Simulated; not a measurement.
# Calculated records

```json
{"subject": "Lattice dynamics of Pb2C (model cell, started as antifluorite)", "lattice_ang": [[-0.0, 3.2447, 3.2447], [3.2447, 0.0, 3.2447], [3.2447, 3.2447, 0.0]], "atoms": [["C", 1.0, 0.0, 1.0], ["Pb", 0.25, 0.25, 0.25], ["Pb", 0.75, 0.75, 0.75]], "method": "DFT PBEsol, scalar-relativistic, plane waves, PAW; PAW set soft_1", "program": "unnamed code", "settings_of_one_run": "cutoff 420 eV, 12×12×12 k-mesh, 4×4×4 q-mesh, Methfessel-Paxton occupations, smearing width 0.2 eV, PAW set soft 1", "cost": "2 runs, 11 min in all on 4 threads of Arm Neoverse V2, shared host (the runs of this entry)", "notes": "The structure was built from a prototype and need not be the compound’s stable phase. The program’s warnings: eigensolver not converged, phonon interpolation lacks quadrupole term and vibrations at or below zero. With no gap, or one that is small against the smearing, the frequencies hang on the k mesh and the smearing, most of all near Kohn anomalies. Spin-orbit coupling is left out, which can matter for the heavy elements here. The PAW files were made for PBE and serve the other functionals too. A phonon run warned that its eigensolver left some bands unconverged in a pass. The starting cell was built on a prototype and not taken from a measurement, so the phase need not exist. These are harmonic frequencies at zero temperature: anharmonic shifts, linewidths and thermal expansion are left out.", "results": {"space_group_within_0p01_a": "Fm-3m", "volume_per_atom": "22.8 Å³", "electronic_character": "no gap on this mesh", "highest_optical_mode_at_the_zone_centre_no_lo_to_term": "121 cm⁻¹", "lowest_optical_zone_centre_mode": "100 cm⁻¹", "lowest_mode_on_the_q_mesh_acoustic_modes_at_gamma_apart": "-81.1 cm⁻¹", "highest_frequency_on_the_path_or_at_a_solved_wavevector": "234 cm⁻¹", "imaginary_modes_on_the_4x4x4_q_mesh": "yes"}}
```

[Logs are printed without paths, hosts, clocks, repeated set-up lines and the standing remarks that a program may print on its own settings, such as how far it seeks lower states.]

[Hosts, paths, dates, database ids (printed as entryN), source tags and the programs' standing remarks are cut or masked in the printed files.]
